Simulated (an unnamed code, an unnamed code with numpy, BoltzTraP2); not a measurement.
## CsCuBr2 (invented, CuAu-ordered zincblende type): band edges, effective masses and transport

How do electrons and holes move in CsCuBr2 (invented, CuAu-ordered zincblende type)? Find the band edges, their curvature and the transport coefficients against doping.

Method: DFT PBE, scalar-relativistic, plane waves, PAW, in the unnamed code.

### Step 1. Set-up

Symmetry: P-4m2, No. 115, tetragonal system. Conventional cell: a = 5.013 Å, b = 5.013 Å, c = 7.090 Å, α = 90.00°, β = 90.00°, γ = 90.00°. Nearest to Cs lie 4 Br at 3.07 Å. Nearest to Cu lie 4 Br at 3.07 Å. Nearest to Br lie 2 Cu at 3.07 Å and 2 Cs at 3.07 Å. Farther neighbours and most contacts between anions are not listed.

Coordinates:

```cif
data_structure
_symmetry_space_group_name_H-M 'P-4m2'
_symmetry_Int_Tables_number 115
_cell_length_a 5.0133
_cell_length_b 5.0133
_cell_length_c 7.0899
_cell_angle_alpha 90.000
_cell_angle_beta 90.000
_cell_angle_gamma 90.000
_cell_volume 178.19
loop_
_atom_site_label
_atom_site_type_symbol
_atom_site_symmetry_multiplicity
_atom_site_Wyckoff_symbol
_atom_site_fract_x
_atom_site_fract_y
_atom_site_fract_z
_atom_site_occupancy
Cs1 Cs 1 a 0.00000 0.00000 0.00000 1
Cu1 Cu 1 c 0.50000 0.50000 0.50000 1
Br1 Br 2 g 0.00000 0.50000 0.25000 1
```

### Step 2. A first look on a coarse mesh

A cheap first run: it tells metal from semiconductor and sets the mesh and the occupations of what follows.

Input file input.yaml:

```yaml
crystal:
  lattice:
    - [5.01329, 0.0, 0.0]
    - [0.0, 5.01329, 0.0]
    - [0.0, 0.0, 7.08986]
  atoms:
    - { symbol: Cs, position: [0.0, 0.0, 0.0] }
    - { symbol: Cu, position: [0.5, 0.5, 0.5] }
    - { symbol: Br, position: [0.0, 0.5, 0.25] }
    - { symbol: Br, position: [0.5, 0.0, 0.75] }
kpoints:
  mp_grid: { grid: [4, 4, 4] }
hamiltonian:
  xc: pbe
scf:
  occupations: { method: gaussian, width: 0.1 }
output:
  forces: true
  stress: true
  eigenvalues: true
```

On the command line:

```
dft run input.yaml --threads 2 --pin off --max-ram 5120MiB --backend cpu --events-out ev --progress --plain --runs-dir out
```

Planned after this: rough relaxation; relaxing the structure; tighter thresholds; bands over the whole zone; search between mesh points; effective masses; boltzmann transport at constant relaxation time; boltzTraP2; transport again, with the gap or the interpolation changed.

Q: Predict the valence-band maximum.

CsCuBr2 (invented, CuAu-ordered zincblende type) has an indirect gap of 1.02 eV at this level, from Γ–M at 0.34 to Γ, with conductivity masses of 0.35 mₑ (from the curvature) for electrons and 3.1 mₑ for holes. At 1e20 cm⁻³ and 300 K the power factor over τ is larger for holes, by a factor of 4.7; equal relaxation times are assumed, which favours heavy bands. At low doping and high temperature, carriers excited across this gap cut the Seebeck coefficient and raise the Lorenz number.

- gap: 1.024 eV, indirect
- valence-band maximum: Γ–M at 0.34
- conduction-band minimum: Γ
- electron masses (mₑ): 0.319, 0.319, 0.446
- hole masses (mₑ): 1.82, 3.39, 8.33
- hole valleys: 4
- Seebeck coefficient at 300 K, n-type 1e19 cm⁻³ (x, y, z): -177, -177, -180 µV/K
- Seebeck coefficient at 300 K, p-type 1e19 cm⁻³ (x, y, z): 578, 578, 572 µV/K

BoltzTraP2 and the finer own interpolation differ by 0 µV/K in the median over 30 shared points, 3 at most. Between 1e17 and 1e18 cm⁻³ the Seebeck coefficient of holes falls by 198 µV/K, the (k/e) ln 10 = 198 µV/K a decade of a non-degenerate gas. At 300 K and 1e18 cm⁻³ the holes give a Lorenz number of 1.02e-8 V²/K², against 1.86e-8 for one parabolic band: bands that are flat along one direction or narrow against kT pull it down (1.49e-8 in two dimensions). Holes this heavy tend to trap themselves as small polarons, for which band transport fails. Semilocal functionals usually give gaps that are too small, and light masses that are too light along with them. Spin–orbit coupling is left out, which can shift and split bands of the heavier elements. The structure was built on a prototype and is not known to exist; its stability against other structures was not tested.

Wall times in the study that this comes from, which may hold more runs than are used here (CsCuBr2, 4 atoms), all on 2 threads of Arm Neoverse V2, shared host:

| program | run | level | k-mesh | cutoff | dense mesh | runs | wall time |
| --- | --- | --- | --- | --- | --- | --- | --- |
| unnamed code | SCF | PBE | 4×4×4 | 420 eV | – | 1 | 3.8 s |
| unnamed code | cell relaxation | PBE | 4×4×4 to 6×6×4 | 420 eV | – | 3 | 13 to 49 s each |
| unnamed code | SCF, dense-mesh levels and bands, from a saved state | PBE | 6×6×4 | 420 eV | 12×12×8 | 1 | 34 s |
| unnamed code | SCF and states at listed k-points, from a saved state | PBE | 6×6×4 | 420 eV | – | 2 | 8.5 to 23 s each |
| BoltzTraP2 | BoltzTraP2 interpolation and integration | PBE | – | – | 12×12×8 | 1 | 3.6 s |
| unnamed code | relaxation of atoms and states at listed k-points | PBE | 6×6×4 | 420 eV | – | 6 | 13 to 29 s each |
| unnamed code | DFPT phonons | PBE | 6×6×4 | 420 eV | – | 1 | 2.7 min |
| unnamed code | SCF | PBE, spin-orbit | 6×6×4 | 420 eV | – | 1 | 44 s |
| unnamed code | SCF, dense-mesh levels and bands, from a saved state | PBE, spin-orbit | 6×6×4 | 420 eV | 12×12×8 | 1 | 4 min |
| unnamed code | SCF and states at listed k-points, from a saved state | PBE, spin-orbit | 6×6×4 | 420 eV | – | 2 | 54 s to 2.6 min each |
| BoltzTraP2 | BoltzTraP2 interpolation and integration | PBE, spin-orbit | – | – | 12×12×8 | 1 | 4.1 s |
| unnamed code | SCF | LDA | 6×6×4 | 420 eV | – | 1 | 6.2 s |
| unnamed code | SCF, dense-mesh levels and bands, from a saved state | LDA | 6×6×4 | 420 eV | 12×12×8 | 1 | 33 s |
| unnamed code | SCF and states at listed k-points, from a saved state | LDA | 6×6×4 | 420 eV | – | 2 | 8.7 to 22 s each |
| BoltzTraP2 | BoltzTraP2 interpolation and integration | LDA | – | – | 12×12×8 | 1 | 3.6 s |

[Launcher and loader lines and one remark on files are left out of these logs.]

[Logs are printed without paths, hosts, clocks, repeated set-up lines and the standing remarks that a program may print on its own settings, such as how far it seeks lower states.]

[Hosts, paths, dates, database ids (printed as entryN), source tags and the programs' standing remarks are cut or masked in the printed files.]
